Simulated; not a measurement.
```cif
data_inte
_symmetry_space_group_name_H-M 'P 1'
_symmetry_Int_Tables_number 1
_cell_length_a 4.3130
_cell_length_b 4.3130
_cell_length_c 40.9004
_cell_angle_alpha 90.000
_cell_angle_beta 90.000
_cell_angle_gamma 120.000
_cell_volume 658.91
loop_
_atom_site_label
_atom_site_type_symbol
_atom_site_fract_x
_atom_site_fract_y
_atom_site_fract_z
_atom_site_occupancy
Te1 Te 0.33333 0.66667 0.43154 1
In2 In 0.00000 0.00000 0.46591 1
In3 In 0.00000 0.00000 0.53409 1
Te4 Te 0.33333 0.66667 0.56846 1
_calc_subject 'The In2Te2 monolayer between two gates'
_calc_method 'plane-wave DFT, PBE-D3(BJ), built-in PAW (and 1 further level or step)'
_calc_program 'unnamed code'
_calc_settings_of_one_run 'cutoff 420 eV, 36×36×1 k-mesh, Fermi-Dirac occupations, smearing width 0.02585 eV, 1 layers, stack In2Te2 monolayer, gates two, alike, added electrons 0, PAW set soft 2, distance from the layer to a gate 5 Å'
_calc_cost '12 runs, 25 min in all on 4 threads of Intel Xeon Platinum 8375C at 2.90GHz (Ice Lake), shared host (the runs of this entry)'
_calc_notes 'The program’s warnings: xc potential rough in thin density. Spin-orbit coupling is left out, which matters for the bands of elements this heavy.'
_calc_gap_with_uncharged_gates '1.63 eV'
_calc_gate_voltage_at_10x1e13_holes_per_cm2 '-4.19 V'
_calc_fermi_level_shift_at_10x1e13_holes_per_cm2 '-0.84 eV'
_calc_gate_voltage_at_10x1e13_electrons_per_cm2 '+4.22 V'
_calc_fermi_level_shift_at_10x1e13_electrons_per_cm2 '+0.97 eV'
_calc_total_capacitance_near_8x1e13_holes_per_cm2 '4.70 µF/cm²'
_calc_mean_quantum_capacitance_near_8x1e13_electrons_per_cm2 '99 µF/cm²'
```

[Logs are printed without paths, hosts, clocks, repeated set-up lines and the standing remarks that a program may print on its own settings, such as how far it seeks lower states.]

[Hosts, paths, dates, database ids (printed as entryN), source tags and the programs' standing remarks are cut or masked in the printed files.]

[Maps of the electrostatic potential energy from the program leave out the sawtooth potential of an applied field or a dipole correction, so their vacuum need not be flat; planar profiles and work functions include it.]
